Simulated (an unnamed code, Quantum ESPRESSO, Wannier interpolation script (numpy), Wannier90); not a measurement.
# 2H PdS2 monolayer: intrinsic spin Hall effect, part 2 of 2

Wanted: a Wannier model of 2H PdS2 monolayer with spin–orbit coupling and its spin Hall conductivity.

Quantum ESPRESSO and Wannier90; PBE, plane waves, spinors with spin–orbit coupling; Wannier interpolation.

So far. Step 4 (Self-consistent run): The run, held to time reversal, converged; its Fermi energy lies at -0.36 eV on this program's zero.

In doubt: a PseudoDojo file used here is known to give poor structures and forces, which bears on pressures, cells, forces and phonons.

## 8. Wannier90

Level of this step: PBE plane-wave DFT on spinors with spin-orbit coupling, PseudoDojo norm-conserving fully relativistic potentials; Wannier functions (Wannier90).

The subspace is chosen for smoothness across the zone with the frozen states kept; with no localisation steps the functions are the projections of the trial orbitals on that subspace.

The input, w.win:

```
num_wann = 28
num_bands = 94
exclude_bands = 1-8
dis_win_max = 16.87
dis_froz_max = 1.02
dis_num_iter = 100
dis_conv_tol = 1e-7
dis_mix_ratio = 0.8
num_iter = 0
conv_tol = 1e-6
conv_window = 4
num_print_cycles = 50
guiding_centres = true
spinors = true
spn_formatted = true
write_u_matrices = true
begin projections
f=0.000000,-0.000000,0.500000:s;d
f=0.333333,0.666667,0.564397:s;p
f=0.333333,0.666667,0.435603:s;p
end projections
begin unit_cell_cart
ang
 3.90748726 0.00000000 0.00000000
 -1.95374363 3.38398323 0.00000000
 0.00000000 0.00000000 16.16000000
end unit_cell_cart
begin atoms_frac
Pd 0.00000000 -0.00000000 0.50000000
S 0.33333333 0.66666667 0.56439700
S 0.33333333 0.66666667 0.43560300
end atoms_frac
mp_grid = 4 4 1
begin kpoints
 0.0000000000 0.0000000000 0.0000000000
 0.0000000000 0.2500000000 0.0000000000
 0.0000000000 0.5000000000 0.0000000000
 ... (the rest of the uniform mesh)
end kpoints
```

Launch:

```bash
$ OMP_NUM_THREADS=1 mpirun -n 4 wannier90.x w > wannier90.out
```

Output:

```text
[excerpt: banners, tables of k-points and intermediate centres left out]
                                    SYSTEM
                                    ------
                              Lattice Vectors (Ang)
                    a_1     3.907487   0.000000   0.000000
                    a_2    -1.953744   3.383983   0.000000
                    a_3     0.000000   0.000000  16.160000
                   Unit Cell Volume:     213.68160  (Ang^3)
                        Reciprocal-Space Vectors (Ang^-1)
                    b_1     1.607986   0.928371  -0.000000
                    b_2     0.000000   1.856742   0.000000
                    b_3     0.000000  -0.000000   0.388811
 *----------------------------------------------------------------------------*
 |   Site       Fractional Coordinate          Cartesian Coordinate (Ang)     |
 +----------------------------------------------------------------------------+
 | pd   1   0.00000   0.00000   0.50000   |    0.00000   0.00000   8.08000    |
 | s    1   0.33333   0.66667   0.56440   |   -0.00000   2.25599   9.12066    |
 | s    2   0.33333   0.66667   0.43560   |   -0.00000   2.25599   7.03934    |
 *----------------------------------------------------------------------------*
                                ------------
                                K-POINT GRID
                                ------------
             Grid size =  4 x  4 x  1      Total points =   16
 *---------------------------------- MAIN ------------------------------------*
 |  Number of Wannier Functions               :                28             |
 |  Number of Objective Wannier Functions     :                28             |
[... cut ...]
 | Iter  Delta Spread     RMS Gradient      Spread (Ang^2)            |<-- CONV
 +--------------------------------------------------------------------+<-- CONV
 Initial State
      0     0.353E+02     0.0000000000       35.3007300217             <-- CONV
 Final State
  WF centre and spread    1  ( -0.000330,  0.000191,  8.080000 )     2.30235804
  WF centre and spread    2  ( -0.000330,  0.000190,  8.079999 )     2.30235804
  WF centre and spread    3  ( -0.000002,  0.000001,  8.080000 )     0.84414352
  WF centre and spread    4  ( -0.000002,  0.000001,  8.080000 )     0.84414352
  WF centre and spread    5  (  0.000000, -0.002174,  8.080000 )     0.76867612
  WF centre and spread    6  (  0.000000, -0.002174,  8.080000 )     0.76867613
  WF centre and spread    7  ( -0.000000,  0.002195,  8.080000 )     0.76867718
  WF centre and spread    8  ( -0.000000,  0.002195,  8.080000 )     0.76867718
  WF centre and spread    9  (  0.000000, -0.037680,  8.080000 )     0.89410621
  WF centre and spread   10  (  0.000000, -0.037680,  8.080000 )     0.89410621
  WF centre and spread   11  (  0.000001,  0.037636,  8.080000 )     0.89410533
  WF centre and spread   12  (  0.000001,  0.037636,  8.080000 )     0.89410533
  WF centre and spread   13  ( -0.000019,  2.256000,  9.100461 )     1.02700562
  WF centre and spread   14  ( -0.000019,  2.256000,  9.100461 )     1.02700568
  WF centre and spread   15  ( -0.000001,  2.255989,  9.214915 )     1.38523495
  WF centre and spread   16  ( -0.000001,  2.255989,  9.214915 )     1.38523495
  WF centre and spread   17  ( -0.000009,  2.262483,  9.054789 )     1.58847534
  WF centre and spread   18  ( -0.000009,  2.262484,  9.054789 )     1.58847556
  WF centre and spread   19  ( -0.000009,  2.249334,  9.054802 )     1.58843318
  WF centre and spread   20  ( -0.000009,  2.249334,  9.054802 )     1.58843342
  WF centre and spread   21  ( -0.000019,  2.256000,  7.059539 )     1.02700567
  WF centre and spread   22  ( -0.000019,  2.256000,  7.059539 )     1.02700561
  WF centre and spread   23  ( -0.000001,  2.255989,  6.945085 )     1.38523495
  WF centre and spread   24  ( -0.000001,  2.255989,  6.945085 )     1.38523495
  WF centre and spread   25  ( -0.000009,  2.262484,  7.105211 )     1.58847552
  WF centre and spread   26  ( -0.000009,  2.262483,  7.105211 )     1.58847528
  WF centre and spread   27  ( -0.000009,  2.249334,  7.105198 )     1.58843336
  WF centre and spread   28  ( -0.000009,  2.249334,  7.105198 )     1.58843314
  Sum of centres and spreads ( -0.000809, 36.095565,226.240000 )    35.30072997
         Spreads (Ang^2)       Omega I      =    26.429003765
        ================       Omega D      =     0.021015259
                               Omega OD     =     8.850710997
    Final Spread (Ang^2)       Omega Total  =    35.300730022
 Writing checkpoint file w.chk... done
 *---------------------------------------------------------------------------*
 |                               PLOTTING                                    |
 *---------------------------------------------------------------------------*
 All done: wannier90 exiting
```

The job ended (4 MPI ranks of Intel Xeon Platinum 8488C (Sapphire Rapids), shared host).

Read from the output:

```
gauge-invariant spread : 26.43 Å²
diagonal spread        : 0.02102 Å²
off-diagonal spread    : 8.851 Å²
total spread           : 35.30 Å²
```

## 9. Check of the interpolation

Before any sum the model is held against the path.

The input, w.win:

```
(the same file with)
geninterp = true
```

Launch:

```bash
$ OMP_NUM_THREADS=1 postw90.x w > geninterp.out
```

Output:

```text
[excerpt: banners, tables of k-points and intermediate centres left out]
                                    SYSTEM
                                    ------
                              Lattice Vectors (Ang)
                    a_1     3.907487   0.000000   0.000000
                    a_2    -1.953744   3.383983   0.000000
                    a_3     0.000000   0.000000  16.160000
                   Unit Cell Volume:     213.68160  (Ang^3)
                        Reciprocal-Space Vectors (Ang^-1)
                    b_1     1.607986   0.928371  -0.000000
                    b_2     0.000000   1.856742   0.000000
                    b_3     0.000000  -0.000000   0.388811
 *----------------------------------------------------------------------------*
 |   Site       Fractional Coordinate          Cartesian Coordinate (Ang)     |
 +----------------------------------------------------------------------------+
 | pd   1   0.00000   0.00000   0.50000   |    0.00000   0.00000   8.08000    |
 | s    1   0.33333   0.66667   0.56440   |   -0.00000   2.25599   9.12066    |
 | s    2   0.33333   0.66667   0.43560   |   -0.00000   2.25599   7.03934    |
 *----------------------------------------------------------------------------*
 *-------------------------------- POSTW90 -----------------------------------*
 |  Number of Wannier Functions               :                28             |
 |  Number of electrons per state             :                 1             |
 |  Scissor shift applied to conduction bands :             0.000             |
 |  Number of valence bands                   :       not defined             |
 |  Fermi energy (eV)                         :             0.000             |
 |  Output verbosity (1=low, 5=high)          :                 1             |
[... cut ...]
 *----------------------------------------------------------------------------*
 *----------------------------------------------------------------------------*
 *------------------------Generic Band Interpolation--------------------------*
 |  Compute Properties at given k-points      :                 T             |
 |  Calculate band gradients                  :                 F             |
 |  Write data into a single file             :                 T             |
 *----------------------------------------------------------------------------*
 *---------------------------------- K-MESH ----------------------------------*
 +----------------------------------------------------------------------------+
 |                    Distance to Nearest-Neighbour Shells                    |
 |                    ------------------------------------                    |
 |          Shell             Distance (Ang^-1)          Multiplicity         |
 |          -----             -----------------          ------------         |
 +----------------------------------------------------------------------------+
 | The b-vectors are chosen automatically                                     |
 | The following shells are used:                       1,  2                 |
 +----------------------------------------------------------------------------+
 |                        Shell   # Nearest-Neighbours                        |
 |                        -----   --------------------                        |
 |                          1               2                                 |
 |                          2               6                                 |
 +----------------------------------------------------------------------------+
 | Completeness relation is fully satisfied [Eq. (B1), PRB 56, 12847 (1997)]  |
 +----------------------------------------------------------------------------+
 |                  b_k Vectors (Ang^-1) and Weights (Ang^2)                  |
 |                  ----------------------------------------                  |
 |            No.         b_k(x)      b_k(y)      b_k(z)        w_b           |
 |            ---        --------------------------------     --------        |
 +----------------------------------------------------------------------------+
 |                           b_k Directions (Ang^-1)                          |
 |                           -----------------------                          |
 |            No.           x           y           z                         |
 |            ---        --------------------------------                     |
 +----------------------------------------------------------------------------+
 Reading restart information from file w.chk :
 written on   at 22:06:04 ... done
 *---------------------------------------------------------------------------*
 |                      Generic Band Interpolation routines                  |
 *---------------------------------------------------------------------------*
 |                                All done.                                  |
 *---------------------------------------------------------------------------*
 *===========================================================================*
 *===========================================================================*
 All done: postw90 exiting
```

Hardware: 1 MPI rank.

Wannier model against the run's bands. The electronic bands at the labelled points (eV, zero at the Fermi level; # counts the bands kept):

| point | #13 | #14 | #15 | #16 | #17 | #18 | #19 | #20 |
| --- | --- | --- | --- | --- | --- | --- | --- | --- |
| Γ | -0.12 | -0.12 | -0.02 | -0.02 | 0.02 | 0.02 | 1.03 | 1.03 |
| halfway | -1.10 | -1.10 | -1.00 | -1.00 | 0.35 | 0.35 | 2.09 | 2.09 |
| M | -2.04 | -2.04 | -1.62 | -1.62 | 0.71 | 0.71 | 2.64 | 2.64 |
| halfway | -2.18 | -1.95 | -1.90 | -1.84 | 0.59 | 0.65 | 2.60 | 2.62 |
| K | -2.62 | -2.54 | -2.22 | -1.85 | 0.53 | 0.61 | 2.56 | 2.59 |
| halfway | -1.52 | -1.25 | -1.25 | -1.20 | 0.36 | 0.41 | 2.27 | 2.28 |
| Γ | -0.12 | -0.12 | -0.02 | -0.02 | 0.02 | 0.02 | 1.03 | 1.03 |

The same for DFT:

| point | #13 | #14 | #15 | #16 | #17 | #18 | #19 | #20 |
| --- | --- | --- | --- | --- | --- | --- | --- | --- |
| Γ | -0.12 | -0.12 | -0.02 | -0.02 | 0.02 | 0.02 | 1.03 | 1.03 |
| M | -2.04 | -2.04 | -1.62 | -1.62 | 0.71 | 0.71 | 2.16 | 2.16 |
| K | -2.61 | -2.53 | -2.23 | -1.85 | 0.52 | 0.60 | 2.26 | 2.28 |
| Γ | -0.12 | -0.12 | -0.02 | -0.02 | 0.02 | 0.02 | 1.03 | 1.03 |

Numbers from this step:

* miss along the path near the Fermi energy, r.m.s.: 0.0503 eV
* miss along the path near the Fermi energy, largest: 0.3799 eV

## 10. Berry-phase sums

The spin Berry curvature peaks sharply where spin–orbit coupling splits states near the Fermi energy, so the sum is repeated on finer meshes, and a temperature smooths the occupation step.

A script takes Wannier90's subspace and gauge as they are, with no iterations of its own, and reads the exact spin matrices. Pairs of states closer than 0.02 eV are damped in the spin and orbital sums (the key broadening serves the optics alone). Meshes are rounded to multiples of the Wannier mesh, and the results are averaged over the point group, which imposes its zeros and equalities. The cell holds 16.2 Å along the normal, vacuum included. Logs give S/cm of that cell; tables and results give the sheet's conductance, and components with a current or field along the normal have no meaning.

The input, berry.in:

```
seed = w
model = wannier90
reduce_mesh = true
fermi_energy = -0.31819
temperature = 300
threads = 4
meshes = 48 48 1  104 104 1  156 156 1
outer_window = -17.2 16.87
frozen_window = -17.2 1.02
broadening = 0.05
plane = -0.5 -0.5 -0.0  1 0 0  0 1 0
plane_points = 61
```

Launch:

```bash
$ python berry.py berry.in
```

Output:

```text
Wannier interpolation of Berry-phase quantities

 bands 94, functions 28, k-points 16 (4 4 1), neighbours 8
 states in the outer window: 84 to 92; frozen: 24 to 26
 subspace: Omega_I = 26.4290 A^2 [...]; least singular value of the projections 3.75e-01; [...]; share on the trial orbitals 0.9789
 total spread 35.3007 A^2
   n      centre (A)                     spread (A^2)
   1   -0.0003    0.0002    8.0800     2.3024
   2   -0.0003    0.0002    8.0800     2.3024
   3    0.0000    0.0000    8.0800     0.8441
   4    0.0000    0.0000    8.0800     0.8441
   5    0.0000   -0.0022    8.0800     0.7687
   6    0.0000   -0.0022    8.0800     0.7687
[...]
sums are averaged over 24 operations of the point group (12 with time reversal)
 model ready after 0 s

 anomalous Hall conductivity at the Fermi level (S/cm)
   mesh            T = 0: yz          zx          xy    |  T: yz          zx          xy       seconds   points summed
   48   48    1          0.0         0.0         0.0  |         0.0         0.0         0.0       0.8      2304
  104  104    1          0.0         0.0         0.0  |         0.0         0.0         0.0       0.4      1120
  156  156    1          0.0         0.0         0.0  |         0.0         0.0         0.0       0.8      2352
 mesh 48 48 1: spin Hall z:xy x:yz y:zx     150.3      -4.4      -2.8; orbital     656.7      -5.5      69.7; Nernst   0.000   0.000   0.000
 mesh 104 104 1: spin Hall z:xy x:yz y:zx     150.2      -4.4      -2.8; orbital     656.3      -5.5      69.5; Nernst   0.000   0.000   0.000
 mesh 156 156 1: spin Hall z:xy x:yz y:zx     150.3      -4.4      -2.8; orbital     656.4      -5.4      69.6; Nernst   0.000   0.000   0.000
 largest part removed by the averaging on the shifted mesh 48 48 1 (noise of model and mesh): ahc 0, shc 0, ohc 0

 at the Fermi level, T = 300 K: states below 22.035, density of states 0.996 /eV a cell
[...]
plasma energies xx yy zz (eV):    0.396    0.396    0.000
[...]
spin Hall conductivity ((hbar/e) S/cm); rows current, columns field
   x         0.0        0.0        0.0
             0.0        0.0       -4.4
             0.0        2.8        0.0
   y         0.0        0.0        4.4
             0.0        0.0        0.0
            -2.8        0.0        0.0
   z         0.0      150.3        0.0
          -150.3        0.0        0.0
             0.0        0.0        0.0
 orbital (atom-centred) Hall conductivity ((hbar/e) S/cm); rows current, columns field
   x         0.0        0.0        0.0
             0.0        0.0       -5.4
             0.0      -69.6        0.0
   y         0.0        0.0        5.4
             0.0        0.0        0.0
            69.6        0.0        0.0
   z         0.0      656.4        0.0
          -656.4        0.0        0.0
             0.0        0.0        0.0
[...]
curvature map on 61 x 61 points: largest |Omega| x y z (A^2)        0.0        0.0       47.7

 done after 4 s
```

Elapsed: 4.2 s, on 4 threads; peak memory 0.14 GiB; 9.8 s of CPU time.

The model misses the run's bands near the Fermi energy by more than 50 meV r.m.s. or 400 meV, so its sums are not taken as properties.

Numbers from this step:

```
least singular value of the projections            : 0.3746
miss along the path near the Fermi energy, r.m.s.  : 0.0503 eV
miss along the path near the Fermi energy, largest : 0.3799 eV
```

## 11. What came out

```yaml
hall_conductivities: none obtained
```

What this shows: No Hall value is taken from this chain: the model missed its limits, as told above.

[Logs and program files are shortened in this print: banners, set-up blocks, solver, clock and traceback lines can be left out without a mark of their own.]

[Logs are printed without paths, hosts, clocks, repeated set-up lines and the standing remarks that a program may print on its own settings, such as how far it seeks lower states.]

[Hosts, paths, dates, database ids (printed as entryN), source tags and the programs' standing remarks are cut or masked in the printed files.]

[Where a cell is said to come from a database of computed structures, the database is the Materials Project.]

[Lattice constants of own cells that a recipe calls measured were typed without a cited source.]

[This study's Quantum ESPRESSO runs used version 7.5.]
